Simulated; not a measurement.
# 1T-SiS2 monolayer in a perpendicular field, part 2 of 2

Wanted: the out-of-plane response of the 1T-SiS2 monolayer. A positive field points along +c.

Plane-wave DFT, r2SCAN-D4, built-in PAW.

So far. Step 8 (Single point, field -0.25 V/Å): The dipole is -0.0580 e·Å, and the gap 1.792 eV.

### 9. Response, atoms held (continued)

Local field over the applied field, running mean. From the potentials at -0.03 and 0.03 V/Å; running mean over 2.5 Å. Table of local field over applied field by z:

z (Å), local field over applied field and a bar:
```
      4.5      0.999 ##############################
      5.0      0.998 ##############################
      5.5      0.992 ##############################
      6.0      0.975 #############################
      6.5      0.928 ############################
      7.0      0.828 ########################
      7.5      0.674 ###################
      8.0      0.497 ##############
      8.5      0.318 ########
      9.0      0.190 ####
      9.5      0.124 #
     10.0      0.085 
     10.5      0.080 
     11.0      0.112 #
     11.5      0.170 ###
     12.0      0.279 #######
     12.5      0.451 ############
     13.0      0.632 ##################
     13.5      0.793 #######################
     14.0      0.909 ###########################
     14.5      0.967 #############################
     15.0      0.990 ##############################
     15.5      0.997 ##############################
     16.0      0.999 ##############################
```

Electrons, planar mean, per unit field. Induced electron density against z:

```csv
z (Å),induced electron density (e/Å³ per V/Å)
4.5,2.2e-6
5.0,8.2e-6
5.5,3.0e-5
6.0,1.0e-4
6.5,3.4e-4
7.0,9.9e-4
7.5,0.00235
8.0,0.00361
8.5,0.00210
9.0,0.00127
9.5,-1.8e-4
10.0,-0.00183
10.5,0.00130
11.0,9.8e-4
11.5,-0.00131
12.0,-0.00155
12.5,-0.00356
13.0,-0.00276
13.5,-0.00126
14.0,-4.5e-4
14.5,-1.4e-4
15.0,-4.1e-5
15.5,-1.1e-5
16.0,-3.1e-6
```

The smaller of the gaps on the path and on the k-mesh, counted as 0 under 0.03 eV. The gap stays at 1.79 eV for applied field from -0.25 to 0.25 V/Å.

By hand: between -0.03 and 0.03 V/Å the dipole changes by 0.01391 e·Å, a slope of 0.2318 e·Å²/V. A perfect conductor of thickness t has p = ε₀AEt, so t = 180.95 × 0.2318 / 9.310 = 4.51 Å (e/ε₀ = 180.95 V·Å, A in Å²).

The induced dipole is that of a conductor 4.51 Å thick.

### 10. Varying the input: basis.xc_grid = 2 and scf.occupations.width = 0.01

This step: plane-wave DFT, r2SCAN-D4, built-in PAW.

A run with a changed input: it repeats the earlier run at 0.03 V/Å with basis.xc_grid to 2 and scf.occupations.width from 0.05 to 0.01.

File input.yaml:

```yaml
crystal:
  lattice:
    - [3.2787438222, 0.0, 0.0]
    - [-1.6393719111, 2.8394754425, 0.0]
    - [0.0, 0.0, 20.6241560513]
  atoms:
    - { symbol: S, position: [0.6666666667, 0.3333333333, 0.4363814925] }
    - { symbol: Si, position: [0.0, 0.0, 0.5] }
    - { symbol: S, position: [0.3333333333, 0.6666666667, 0.5636185075] }
kpoints:
  mp_grid: { grid: [18, 18, 1] }
  band_path:
    path: [[0, 0, 0], [0.5, 0, 0], [0.33333333, 0.33333333, 0], [0, 0, 0]]
    npoints: 16
hamiltonian:
  xc: r2scan
  dispersion: d4
scf:
  occupations: { method: fermi_dirac, width: 0.01 }
  convergence: { dr2_threshold: 1.0e-10 }
efield:
  axis: 3
  dipole_correction: true
  ramp_position: 0.97
  ramp_width: 0.06
  amplitude: 0.03
output:
  write_potential: true
  write_density: true
  volumetric_format: npy
basis:
  xc_grid: 2
```

Launch:

```console
$ dft run input.yaml --threads 2 --pin off --max-ram 3072MiB --backend cpu --events-out ev --progress --plain --runs-dir out
```

The job ended after 15 s (2 threads of Intel Xeon Platinum 8223CL at 3.00GHz (Skylake/Cascade Lake), shared host; peak memory 0.56 GiB; 29 s of CPU time).

This step gave:

```yaml
gap_on_the_k_mesh: 1.803 eV
dipole_along_the_normal: 0.006955 e·Å
gap_along_the_path: 1.793 eV
gap_the_smaller_of_path_and_mesh: 1.793 eV
```

The electronic bands at the labelled points (eV, zero at the Fermi level of the run, which the smearing sets inside the gap):

| point | band 5 | band 6 | band 7 | band 8 | band 9 | band 10 | band 11 | band 12 |
| --- | --- | --- | --- | --- | --- | --- | --- | --- |
| Γ | -1.38 | -1.38 | -1.29 | -1.29 | 3.77 | 4.29 | 4.78 | 4.78 |
| halfway | -3.47 | -3.20 | -1.78 | -1.07 | 2.40 | 5.31 | 5.89 | 6.25 |
| M | -4.05 | -3.51 | -1.98 | -1.53 | 0.90 | 4.78 | 4.96 | 6.33 |
| halfway | -5.36 | -4.02 | -2.19 | -1.77 | 2.31 | 5.57 | 6.19 | 6.23 |
| K | -5.91 | -5.45 | -1.97 | -1.97 | 2.76 | 6.26 | 6.27 | 7.66 |
| halfway | -4.81 | -2.67 | -2.33 | -1.43 | 3.28 | 5.27 | 6.09 | 6.79 |
| Γ | -1.38 | -1.38 | -1.29 | -1.29 | 3.77 | 4.29 | 4.78 | 4.78 |

| quantity | this run | earlier run | difference |
| --- | --- | --- | --- |
| dipole along the normal (e·Å) | 0.006955 | 0.006955 | -6.3e-8 |
| gap along the path (eV) | 1.793 | 1.793 | -1.7e-5 |
| smallest direct gap along the path (eV) | 2.421 | 2.421 | -1.4e-5 |

Nothing in the table moves by 0.01 in its unit (for the dipole 0.5 % and 5e-5 e·Å).

### 11. The same run with other settings

Another changed input: it repeats the earlier run at 0.03 V/Å with kpoints.mp_grid.shift to [0.5, 0.5, 0.0] and scf.eigensolver.kind to davidson.

Edit input.yaml of step 10 so:

```diff
@@ -10,3 +10,3 @@
 kpoints:
-  mp_grid: { grid: [18, 18, 1] }
+  mp_grid: { grid: [18, 18, 1], shift: [0.5, 0.5, 0.0] }
   band_path:
@@ -18,4 +18,5 @@
 scf:
-  occupations: { method: fermi_dirac, width: 0.01 }
+  occupations: { method: fermi_dirac, width: 0.05 }
   convergence: { dr2_threshold: 1.0e-10 }
+  eigensolver: { kind: davidson }
 efield:
@@ -30,3 +31 @@
   volumetric_format: npy
-basis:
-  xc_grid: 2
```

Wall time 34 s (2 threads); peak memory 0.82 GiB.

This step gave:

```
dipole along the normal : 0.006953 e·Å
```

Deep bands are left out, so band numbers here count from the lowest band kept and differ from the log's. Electronic bands along the path, in eV, zero at the Fermi level of the run, which the smearing sets inside the gap; v1 is the highest filled band, c1 the lowest empty one:

```
  point     v4     v3     v2     v1    c1    c2    c3    c4
      Γ  -1.41  -1.41  -1.31  -1.31  3.75  4.26  4.75  4.75
halfway  -3.50  -3.23  -1.81  -1.10  2.38  5.28  5.86  6.22
      M  -4.07  -3.53  -2.00  -1.55  0.87  4.76  4.94  6.30
halfway  -5.38  -4.05  -2.22  -1.79  2.28  5.55  6.16  6.21
      K  -5.94  -5.48  -2.00  -1.99  2.74  6.23  6.24  7.64
halfway  -4.84  -2.70  -2.36  -1.46  3.25  5.24  6.07  6.76
      Γ  -1.41  -1.41  -1.31  -1.31  3.75  4.26  4.75  4.75
```

```csv
quantity,this run,earlier run,difference
dipole along the normal (e·Å),0.006953,0.006955,-2.2e-6
gap along the path (eV),1.793,1.793,-1.0e-6
smallest direct gap along the path (eV),2.421,2.421,-1.0e-6
```

Nothing in the table moves by 0.01 in its unit (for the dipole 0.5 % and 5e-5 e·Å). The run took 11 SCF cycles against 10.

The path shows an indirect gap of 1.79 eV (valence top between Γ and M, conduction bottom at M). The least direct gap is 2.42 eV.

### 12. Results

| Quantity | Value |
| --- | --- |
| gap without field | 1.79 eV |
| ionisation energy, upper face | 6.76 eV |
| electron affinity, upper face | 4.96 eV |
| equivalent conductor thickness, atoms held | 4.51 Å |

The induced dipole equals that of a perfect conductor 4.51 Å thick, while the outer atoms lie 2.62 Å apart; an out-of-plane ε follows only once a thickness t is chosen, by 1 − 1/ε = 4.51 Å / t. The gap stays within 0.01 eV of 1.79 eV over the fields run, up to 0.25 V/Å in size. Semilocal functionals give gaps that are too small, and excitons are not included.

[Logs are printed without paths, hosts, clocks, repeated set-up lines and the standing remarks that a program may print on its own settings, such as how far it seeks lower states.]

[Hosts, paths, dates, database ids (printed as entryN), source tags and the programs' standing remarks are cut or masked in the printed files.]

[Maps of the electrostatic potential energy from the program leave out the sawtooth potential of an applied field or a dipole correction, so their vacuum need not be flat; planar profiles and work functions include it.]
